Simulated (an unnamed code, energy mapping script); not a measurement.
# Spin model of LiTiO2 in the alpha-NaFeO2 structure from collinear orders

How strongly do the moments of LiTiO2 in the alpha-NaFeO2 structure couple under PBE+U (3 eV)? The plan is to run several orders and fit a Heisenberg model.

Program: the unnamed code. Level of theory: PBE with U = 3 eV on Ti d, ortho-atomic projectors; plane waves, U on orthogonalised atomic orbitals unless named otherwise, collinear spin, no spin–orbit coupling. Results are calculated unless marked as measured.

This is a report of a sequence of runs, with most program output left out.

**1. The structure**

It takes space group R-3m (No. 166, trigonal). Conventional cell: a = 3.020 Å, b = 3.020 Å, c = 14.381 Å, α = 90.00°, β = 90.00°, γ = 120.00°. Nearest to Li lie 6 O at 2.17 Å. Nearest to Ti lie 6 O at 2.07 Å. Nearest to O lie 3 Ti at 2.07 Å and 3 Li at 2.17 Å. alpha-NaFeO2 prototype, lattice guessed from radii. Farther neighbours and most contacts between anions are not listed.

This cell was built for the study (alpha-NaFeO2 prototype, lattice guessed from radii), not taken from an experiment; the compound need not form in this structure.

The cell was relaxed beforehand in the unnamed code under PBE with U = 3 eV on Ti d, ortho-atomic projectors, D3(BJ) dispersion, from parallel moments.

A Hubbard U penalises fractional filling of the shell. It raises the cost of virtual hops to the neighbours, so couplings that rest on such hops usually weaken.

**2. Which atoms carry moments**

One run in the crystal's own cell, under PBE with U = 2.7 eV on Ti d, ortho-atomic projectors, shows which elements keep a moment. Transition or f elements with 0.3 μB or more enter the spin model; moments induced on other atoms do not.

The input, input.yaml:

```yaml
crystal:
  lattice:
    - [1.510010433, 0.87180493, 4.793605412]
    - [-1.510010433, 0.87180493, 4.793605412]
    - [0.0, -1.743609861, 4.793605412]
  atoms:
    - { symbol: Li, position: [0.0, 0.0, 0.0] }
    - { symbol: Ti, position: [0.5, 0.5, 0.5], spin: 1.0 }
    - { symbol: O, position: [0.243969388, 0.243969388, 0.243969388] }
    - { symbol: O, position: [0.756030612, 0.756030612, 0.756030612] }
magnetization:
  spin_polarized: true
kpoints:
  mp_grid: { grid: [10, 10, 10] }
hamiltonian:
  xc: pbe
  hubbard:
    sites: [{ species: Ti, l: d, u_eff: 2.7 }]
    projectors: ortho-atomic
scf:
  occupations: { method: fermi_dirac, width: 0.05 }
output:
  eigenvalues: true
```

Run with:

```
$ dft run input.yaml --threads 4 --pin off --max-ram 8192MiB --backend cpu --events-out ev --progress --plain --runs-dir out
```

Elapsed: 97 s, on 4 threads of Arm Neoverse V2, shared host; peak memory 1.8 GiB.

Spin moment in the sphere by atom:

| atom | spin moment in the sphere (μB) |
| --- | --- |
| Li1 | 0.000 |
| Ti2 | 0.695 |
| O3 | 0.015 |
| O4 | 0.015 |

The run ends ferromagnetic; Ti carries the moments.

**3. Seed run in the crystal's own cell**

A corrected shell can settle in several orbital fillings. One parallel run, with an occupation width a fifth wider than the orders use, therefore is to supply the occupation matrices. All orders start from them.

Changes to input.yaml since step 2:

```diff
@@ -17,6 +17,6 @@
   hubbard:
-    sites: [{ species: Ti, l: d, u_eff: 2.7 }]
+    sites: [{ species: Ti, l: d, u_eff: 3.0 }]
     projectors: ortho-atomic
 scf:
-  occupations: { method: fermi_dirac, width: 0.05 }
+  occupations: { method: fermi_dirac, width: 0.06 }
 output:
```

Run time: 95 s. Hardware: 4 threads; peak memory 1.8 GiB; 6.2 min of CPU time.

This step gave:

| Item | Value |
| --- | --- |
| final state | ferromagnetic |
| electrons in the corrected shells | 2.413 e |
| largest moment | 0.7 μB |

**4. Order 1: parallel, cell A of 8 atoms**

The parallel order is the zero of energy for this cell and mesh.

The input, input.yaml:

```yaml
crystal:
  lattice:
    - [1.510010433, -2.615414791, 0.0]
    - [1.510010433, 0.87180493, 4.793605412]
    - [-4.530031299, -2.615414791, 0.0]
  atoms:
    - { symbol: Li, position: [0.5, 0.0, 0.5] }
    - { symbol: Li, position: [0.0, 0.0, 0.0] }
    - { symbol: Ti, position: [0.5, 0.5, 0.0], spin: 1.0 }
    - { symbol: Ti, position: [0.0, 0.5, 0.5], spin: 1.0 }
    - { symbol: O, position: [0.5, 0.731908164, 0.743969388] }
    - { symbol: O, position: [0.0, 0.731908164, 0.243969388] }
    - { symbol: O, position: [0.5, 0.268091836, 0.256030612] }
    - { symbol: O, position: [0.0, 0.268091836, 0.756030612] }
magnetization:
  spin_polarized: true
kpoints:
  mp_grid: { grid: [9, 6, 5] }
hamiltonian:
  xc: pbe
  hubbard:
    sites:
      - { species: Ti, l: d, u_eff: 3.0 }
      - { site: 2, l: d, u_eff: 3.0, starting_ns: [{ spin: up, occupation_matrix: ti2_major }, { spin: down, occupation_matrix: ti2_minor }] }
      - { site: 3, l: d, u_eff: 3.0, starting_ns: [{ spin: up, occupation_matrix: ti2_major }, { spin: down, occupation_matrix: ti2_minor }] }
    projectors: ortho-atomic
    occupation_matrices:
      ti2_major:
        matrix:
          - [0.247, 0.157, -0.09, -0.104, 0.18]
          - [0.157, 0.417, -0.119, -0.149, 0.209]
          - [-0.09, -0.119, 0.28, 0.037, -0.149]
          - [-0.104, -0.149, 0.037, 0.263, -0.185]
          - [0.18, 0.209, -0.149, -0.185, 0.477]
      ti2_minor:
        matrix:
          - [0.096, 0.0, 0.0, 0.004, -0.007]
          - [0.0, 0.167, 0.005, 0.004, -0.061]
          - [0.0, 0.005, 0.173, -0.057, 0.004]
          - [0.004, 0.004, -0.057, 0.147, 0.001]
          - [-0.007, -0.061, 0.004, 0.001, 0.146]
scf:
  occupations: { method: fermi_dirac, width: 0.05 }
output:
  eigenvalues: true
  write_density: true
  write_potential: true
  elf: true
  volumetric_format: npy
```

Elapsed: 18 s, on 4 threads; peak memory 0.89 GiB.

Spin moment in the sphere by atom:

| atom | spin moment in the sphere (μB) |
| --- | --- |
| Li1 | 0.000 |
| Li2 | 0.000 |
| Ti3 | 0.700 |
| Ti4 | 0.700 |
| O5 | 0.014 |
| O6 | 0.014 |
| O7 | 0.014 |
| O8 | 0.014 |

The run ends ferromagnetic.

Spin density in the bc plane at fractional x = 0.000, with atoms of Li and Ti and O within 0.2 Å of it.

Values in e/Å³, 14 rows by 14 columns, each cell a mean:
```
 0.00  0.00  0.00  0.00  0.00  0.00  0.01  0.01  0.02  0.01  0.00  0.00  0.00  0.00
 0.00  0.00  0.00  0.00 -0.01 -0.01  0.00  0.01  0.01  0.01  0.00  0.00  0.00  0.00
 0.00  0.00  0.01  0.02 -0.01 -0.01  0.00  0.01  0.01  0.01  0.01  0.00  0.00  0.00
 0.00  0.01  0.03  0.03  0.01  0.00  0.00  0.01  0.02  0.03  0.02  0.01  0.00  0.00
 0.00  0.00  0.01  0.01  0.01  0.00  0.00  0.02  0.11  0.09  0.04  0.01  0.00  0.00
 0.00  0.00  0.00  0.01  0.01  0.01  0.09  0.29  0.31  0.13  0.03  0.01  0.00  0.00
 0.00  0.00  0.00  0.01  0.01  0.07  0.47  0.71  0.34  0.06  0.02  0.01  0.00  0.00
 0.00  0.00  0.00  0.01  0.05  0.20  0.49  0.46  0.11  0.01  0.01  0.00  0.00  0.00
 0.00  0.00  0.01  0.02  0.07  0.18  0.17  0.04  0.00  0.01  0.01  0.01  0.00  0.00
 0.00  0.00  0.01  0.02  0.04  0.06  0.03  0.00  0.00  0.01  0.01  0.02  0.01  0.00
 0.00  0.00  0.00  0.01  0.01  0.01  0.01  0.00  0.00 -0.01  0.01  0.04  0.01  0.00
 0.00  0.00  0.00  0.00  0.01  0.01  0.01  0.00 -0.01 -0.01 -0.01  0.00  0.00  0.00
 0.00  0.00  0.00  0.00  0.01  0.01  0.01  0.01  0.00  0.00  0.00  0.00  0.00  0.00
 0.00  0.00  0.00  0.00  0.01  0.01  0.01  0.01  0.01  0.01  0.00  0.00  0.00  0.00
```
Columns run along b (5.1 Å), rows up along c (5.2 Å). Atoms in or near the plane, at fractional coordinates: Li at (0.00, 0.00), Ti at (0.50, 0.50), O at (0.73, 0.24), O at (0.27, 0.76).

ELF in the bc plane at fractional x = 0.000, with atoms of Li and Ti and O within 0.2 Å of it. It is the smooth field of the valence electrons, not physical close to the nuclei.

Values in units of 1e-1, 14 rows by 14 columns, each cell a mean:
```
8.7 2.3 1.6 4.8 6.1 5.6 3.4 1.3 1.0 0.9 0.6 0.2 2.1 9.1
1.1 1.8 6.2 7.9 7.9 7.9 6.2 2.5 0.9 0.6 0.5 0.3 0.4 2.0
1.2 5.8 8.1 6.6 5.4 7.6 6.9 2.5 0.7 0.6 0.7 0.6 0.3 0.2
2.9 7.4 8.1 5.2 5.3 7.7 4.9 0.9 0.6 0.6 0.7 0.7 0.4 0.4
3.4 7.3 8.2 7.8 7.7 5.3 2.0 3.1 4.0 2.3 0.7 0.5 0.4 0.5
2.1 5.8 7.4 7.2 4.6 2.5 4.9 4.9 6.4 4.3 0.7 0.4 0.4 0.4
0.7 2.4 3.8 2.8 1.3 4.4 3.6 1.0 5.1 3.4 0.8 1.7 1.7 0.7
0.6 0.6 0.8 0.5 1.7 5.9 4.1 3.4 4.9 2.1 3.8 6.0 5.5 2.7
1.2 0.3 0.4 0.5 1.6 5.2 5.7 4.3 2.5 5.0 7.7 8.1 7.8 5.4
1.3 0.3 0.5 0.7 0.8 1.4 1.4 1.4 5.2 7.6 6.3 7.3 8.2 6.1
0.6 0.3 0.5 0.7 0.7 0.5 0.7 3.9 7.6 6.4 3.9 7.0 8.0 4.9
0.4 0.3 0.3 0.5 0.6 0.6 1.4 4.8 7.7 7.5 7.3 8.0 6.4 1.7
6.6 3.9 0.3 0.3 0.5 0.7 1.2 3.2 6.2 7.5 7.3 5.8 1.9 2.0
9.8 6.6 0.5 0.8 1.6 1.7 1.2 1.3 2.6 3.7 3.2 1.3 1.2 8.6
```
Columns run along b (5.1 Å), rows up along c (5.2 Å). Atoms in or near the plane, at fractional coordinates: Li at (0.00, 0.00), Ti at (0.50, 0.50), O at (0.73, 0.24), O at (0.27, 0.76).

**5. Order 2: compensated +−, cell A of 8 atoms**

This order reverses 4 of the 6 neighbours at 3.02 Å, 4 of the 6 neighbours at 5.10 Å and 0 of the 6 neighbours at 5.93 Å, counted for an average magnetic atom.

Changes to input.yaml since step 4:

```diff
@@ -9,3 +9,3 @@
     - { symbol: Ti, position: [0.5, 0.5, 0.0], spin: 1.0 }
-    - { symbol: Ti, position: [0.0, 0.5, 0.5], spin: 1.0 }
+    - { symbol: Ti, position: [0.0, 0.5, 0.5], spin: -1.0 }
     - { symbol: O, position: [0.5, 0.731908164, 0.743969388] }
@@ -24,3 +24,3 @@
       - { site: 2, l: d, u_eff: 3.0, starting_ns: [{ spin: up, occupation_matrix: ti2_major }, { spin: down, occupation_matrix: ti2_minor }] }
-      - { site: 3, l: d, u_eff: 3.0, starting_ns: [{ spin: up, occupation_matrix: ti2_major }, { spin: down, occupation_matrix: ti2_minor }] }
+      - { site: 3, l: d, u_eff: 3.0, starting_ns: [{ spin: up, occupation_matrix: ti2_minor }, { spin: down, occupation_matrix: ti2_major }] }
     projectors: ortho-atomic
```

Run time: 2 min. Hardware: 4 threads; peak memory 1.4 GiB; 7.8 min of CPU time.

Spin moment in the sphere by atom:

| atom | spin moment in the sphere (μB) |
| --- | --- |
| Li1 | 0.000 |
| Li2 | 0.000 |
| Ti3 | 0.684 |
| Ti4 | -0.684 |
| O5 | -0.005 |
| O6 | 0.005 |
| O7 | -0.005 |
| O8 | 0.005 |

The run ends antiferromagnetic, 8.90 meV a magnetic atom below the parallel order of its cell.

Spin density in the bc plane at fractional x = 0.000, with atoms of Li and Ti and O within 0.2 Å of it.

Ten even steps from '_' (-0.76 e/Å³) to '@' (0.03 e/Å³), each cell a mean:
```
@@@@@@@@@@@@@@@@@@@@@@@@@@@@
@@@@@@@@@@@@@@@@@@@@@@@@@@@@
@@@@@@@@@@@@@@@@@@@@@@@@@@@@
@@@@@@@@@@@@@@@@@@@@@@@@@@@@
@@@@@@@@@@@@@@@@@@%%%%@@@@@@
@@@@@@@@@@@@%%**----##@@@@@@
@@@@@@@@%%++::____==%%@@@@@@
@@@@@@%%**__..--##%%@@@@@@@@
@@@@@@%%##**%%%%@@@@@@@@@@@@
@@@@@@@@%%@@@@@@@@@@@@@@@@@@
@@@@@@@@@@@@@@@@@@@@@@@@@@@@
@@@@@@@@@@@@@@@@@@@@@@@@@@@@
@@@@@@@@@@@@@@@@@@@@@@@@@@@@
@@@@@@@@@@@@@@@@@@@@@@@@@@@@
```
Columns run along b (5.1 Å), rows up along c (5.2 Å). Atoms in or near the plane, at fractional coordinates: Li at (0.00, 0.00), Ti at (0.50, 0.50), O at (0.73, 0.24), O at (0.27, 0.76).

ELF in the bc plane at fractional x = 0.000, with atoms of Li and Ti and O within 0.2 Å of it. It is the smooth field of the valence electrons, not physical close to the nuclei.

Values in units of 1e-1, 14 rows by 14 columns, each cell a mean:
```
8.7 2.3 1.7 5.0 6.4 5.8 3.5 1.4 1.0 0.9 0.6 0.2 2.1 9.1
1.1 1.8 6.3 7.9 8.0 7.9 6.2 2.6 0.9 0.6 0.5 0.3 0.4 2.0
1.2 5.8 8.1 6.6 5.4 7.6 6.8 2.6 0.7 0.6 0.6 0.6 0.3 0.2
3.0 7.4 8.1 5.2 5.3 7.7 4.9 1.1 0.4 0.5 0.7 0.7 0.4 0.3
3.5 7.4 8.3 7.7 7.7 5.3 2.4 3.6 3.1 2.4 1.5 1.0 0.5 0.5
2.1 5.8 7.2 6.9 4.4 2.5 5.3 5.1 6.2 6.3 2.8 1.0 0.5 0.4
0.6 2.2 3.4 2.6 2.2 5.4 3.7 0.9 5.7 5.6 1.9 1.7 1.5 0.7
0.6 0.5 0.9 1.4 4.4 7.3 4.0 3.7 5.1 2.4 3.5 5.5 5.2 2.7
1.2 0.4 0.7 1.5 3.3 5.1 5.3 5.1 2.7 4.9 7.6 8.1 7.8 5.5
1.3 0.3 0.6 0.9 0.9 0.9 1.3 1.7 5.2 7.5 6.2 7.4 8.3 6.2
0.6 0.3 0.5 0.7 0.6 0.4 0.8 3.9 7.5 6.4 3.9 7.1 8.1 4.9
0.4 0.3 0.3 0.5 0.6 0.6 1.3 4.8 7.6 7.5 7.3 8.0 6.4 1.7
6.6 3.9 0.3 0.3 0.5 0.7 1.2 3.2 6.3 7.6 7.5 6.0 1.9 2.1
9.8 6.7 0.5 0.9 1.8 1.9 1.3 1.4 2.8 4.1 3.5 1.4 1.2 8.6
```
Columns run along b (5.1 Å), rows up along c (5.2 Å). Atoms in or near the plane, at fractional coordinates: Li at (0.00, 0.00), Ti at (0.50, 0.50), O at (0.73, 0.24), O at (0.27, 0.76).

**6. Order 3: parallel, cell B of 8 atoms**

A new cell needs its own zero of energy.

This run holds the same structure in another cell (b 5.101 → 3.020 Å, c 5.231 → 9.744 Å, α 110.0 → 81.1°, β 90.0 → 81.1°, γ 90.0 → 60.0°).

The input, input.yaml:

```yaml
crystal:
  lattice:
    - [1.510010433, -2.615414791, 0.0]
    - [3.020020866, 0.0, 0.0]
    - [1.510010433, -0.871804931, 9.587210824]
  atoms:
    - { symbol: Li, position: [0.0, 0.0, 0.0] }
    - { symbol: Li, position: [0.5, 0.5, 0.5] }
    - { symbol: Ti, position: [0.75, 0.75, 0.75], spin: 1.0 }
    - { symbol: Ti, position: [0.25, 0.25, 0.25], spin: 1.0 }
    - { symbol: O, position: [0.878015306, 0.878015306, 0.365954082] }
    - { symbol: O, position: [0.378015306, 0.378015306, 0.865954082] }
    - { symbol: O, position: [0.621984694, 0.621984694, 0.134045918] }
    - { symbol: O, position: [0.121984694, 0.121984694, 0.634045918] }
magnetization:
  spin_polarized: true
kpoints:
  mp_grid: { grid: [10, 10, 10] }
hamiltonian:
  xc: pbe
  hubbard:
    sites:
      - { species: Ti, l: d, u_eff: 3.0 }
      - { site: 2, l: d, u_eff: 3.0, starting_ns: [{ spin: up, occupation_matrix: ti2_major }, { spin: down, occupation_matrix: ti2_minor }] }
      - { site: 3, l: d, u_eff: 3.0, starting_ns: [{ spin: up, occupation_matrix: ti2_major }, { spin: down, occupation_matrix: ti2_minor }] }
    projectors: ortho-atomic
    occupation_matrices:
      ti2_major:
        matrix:
          - [0.247, 0.157, -0.09, -0.104, 0.18]
          - [0.157, 0.417, -0.119, -0.149, 0.209]
          - [-0.09, -0.119, 0.28, 0.037, -0.149]
          - [-0.104, -0.149, 0.037, 0.263, -0.185]
          - [0.18, 0.209, -0.149, -0.185, 0.477]
      ti2_minor:
        matrix:
          - [0.096, 0.0, 0.0, 0.004, -0.007]
          - [0.0, 0.167, 0.005, 0.004, -0.061]
          - [0.0, 0.005, 0.173, -0.057, 0.004]
          - [0.004, 0.004, -0.057, 0.147, 0.001]
          - [-0.007, -0.061, 0.004, 0.001, 0.146]
scf:
  occupations: { method: fermi_dirac, width: 0.05 }
output:
  eigenvalues: true
```

The job ended after 62 s (4 threads; peak memory 2.3 GiB).

The run ends ferromagnetic. For each magnetic atom its energy differs from the parallel run of the first cell by -0.10 meV, an error that one common reference would have brought in.

**7. Order 4: compensated +−, cell B of 8 atoms**

This order reverses 0 of the 6 neighbours at 3.02 Å, 6 of the 6 neighbours at 5.10 Å and 6 of the 6 neighbours at 5.93 Å, counted for an average magnetic atom.

Changes to input.yaml since step 6:

```diff
@@ -9,3 +9,3 @@
     - { symbol: Ti, position: [0.75, 0.75, 0.75], spin: 1.0 }
-    - { symbol: Ti, position: [0.25, 0.25, 0.25], spin: 1.0 }
+    - { symbol: Ti, position: [0.25, 0.25, 0.25], spin: -1.0 }
     - { symbol: O, position: [0.878015306, 0.878015306, 0.365954082] }
@@ -24,3 +24,3 @@
       - { site: 2, l: d, u_eff: 3.0, starting_ns: [{ spin: up, occupation_matrix: ti2_major }, { spin: down, occupation_matrix: ti2_minor }] }
-      - { site: 3, l: d, u_eff: 3.0, starting_ns: [{ spin: up, occupation_matrix: ti2_major }, { spin: down, occupation_matrix: ti2_minor }] }
+      - { site: 3, l: d, u_eff: 3.0, starting_ns: [{ spin: up, occupation_matrix: ti2_minor }, { spin: down, occupation_matrix: ti2_major }] }
     projectors: ortho-atomic
```

Run time: 34 s. Hardware: 4 threads; peak memory 2.1 GiB.

The run ends antiferromagnetic, 1.58 meV a magnetic atom below the parallel order of its cell.

**8. Run 5 (parallel; cell C, 12 atoms)**

The parallel order again, as the reference for this cell.

The input, input.yaml:

```yaml
crystal:
  lattice:
    - [-1.510010433, -0.87180493, -4.793605412]
    - [-4.530031299, -2.615414791, 0.0]
    - [-4.530031299, 2.615414791, 0.0]
  atoms:
    - { symbol: Li, position: [0.0, 0.666666667, 0.666666667] }
    - { symbol: Li, position: [0.0, 0.333333333, 0.333333333] }
    - { symbol: Li, position: [0.0, 0.0, 0.0] }
    - { symbol: Ti, position: [0.5, 0.166666667, 0.666666667], spin: 1.0 }
    - { symbol: Ti, position: [0.5, 0.833333333, 0.333333333], spin: 1.0 }
    - { symbol: Ti, position: [0.5, 0.5, 0.0], spin: 1.0 }
    - { symbol: O, position: [0.268091836, 0.910636055, 0.666666667] }
    - { symbol: O, position: [0.268091836, 0.577302721, 0.333333333] }
    - { symbol: O, position: [0.268091836, 0.243969388, 0.0] }
    - { symbol: O, position: [0.731908164, 0.422697279, 0.666666667] }
    - { symbol: O, position: [0.731908164, 0.089363945, 0.333333333] }
    - { symbol: O, position: [0.731908164, 0.756030612, 0.0] }
magnetization:
  spin_polarized: true
kpoints:
  mp_grid: { grid: [6, 6, 6] }
hamiltonian:
  xc: pbe
  hubbard:
    sites:
      - { species: Ti, l: d, u_eff: 3.0 }
      - { site: 3, l: d, u_eff: 3.0, starting_ns: [{ spin: up, occupation_matrix: ti2_major }, { spin: down, occupation_matrix: ti2_minor }] }
      - { site: 4, l: d, u_eff: 3.0, starting_ns: [{ spin: up, occupation_matrix: ti2_major }, { spin: down, occupation_matrix: ti2_minor }] }
      - { site: 5, l: d, u_eff: 3.0, starting_ns: [{ spin: up, occupation_matrix: ti2_major }, { spin: down, occupation_matrix: ti2_minor }] }
    projectors: ortho-atomic
    occupation_matrices:
      ti2_major:
        matrix:
          - [0.247, 0.157, -0.09, -0.104, 0.18]
          - [0.157, 0.417, -0.119, -0.149, 0.209]
          - [-0.09, -0.119, 0.28, 0.037, -0.149]
          - [-0.104, -0.149, 0.037, 0.263, -0.185]
          - [0.18, 0.209, -0.149, -0.185, 0.477]
      ti2_minor:
        matrix:
          - [0.096, 0.0, 0.0, 0.004, -0.007]
          - [0.0, 0.167, 0.005, 0.004, -0.061]
          - [0.0, 0.005, 0.173, -0.057, 0.004]
          - [0.004, 0.004, -0.057, 0.147, 0.001]
          - [-0.007, -0.061, 0.004, 0.001, 0.146]
scf:
  occupations: { method: fermi_dirac, width: 0.05 }
output:
  eigenvalues: true
```

The job ended after 35 s (4 threads; peak memory 1.3 GiB; 2.3 min of CPU time).

The run ends ferromagnetic. For each magnetic atom its energy differs from the parallel run of the first cell by -0.15 meV, an error that one common reference would have brought in.

**9. Run 6 (uncompensated ++−; cell C, 12 atoms)**

Reversing part of the moments probes the couplings between the two sets.

Changes to input.yaml since step 8:

```diff
@@ -11,3 +11,3 @@
     - { symbol: Ti, position: [0.5, 0.833333333, 0.333333333], spin: 1.0 }
-    - { symbol: Ti, position: [0.5, 0.5, 0.0], spin: 1.0 }
+    - { symbol: Ti, position: [0.5, 0.5, 0.0], spin: -1.0 }
     - { symbol: O, position: [0.268091836, 0.910636055, 0.666666667] }
@@ -29,3 +29,3 @@
       - { site: 4, l: d, u_eff: 3.0, starting_ns: [{ spin: up, occupation_matrix: ti2_major }, { spin: down, occupation_matrix: ti2_minor }] }
-      - { site: 5, l: d, u_eff: 3.0, starting_ns: [{ spin: up, occupation_matrix: ti2_major }, { spin: down, occupation_matrix: ti2_minor }] }
+      - { site: 5, l: d, u_eff: 3.0, starting_ns: [{ spin: up, occupation_matrix: ti2_minor }, { spin: down, occupation_matrix: ti2_major }] }
     projectors: ortho-atomic
```

Wall time 9.7 min (4 threads); peak memory 3.6 GiB.

The run was stopped unfinished when the time set aside for it ran out, so what it printed is not taken as a result.

(Part 1 of 2 ends here.)

[Logs and program files are shortened in this print: banners, set-up blocks, solver, clock and traceback lines can be left out without a mark of their own.]

[Logs are printed without paths, hosts, clocks, repeated set-up lines and the standing remarks that a program may print on its own settings, such as how far it seeks lower states.]

[Hosts, paths, dates, database ids (printed as entryN), source tags and the programs' standing remarks are cut or masked in the printed files.]

[Where a cell is said to come from a database of computed structures, the database is the Materials Project.]
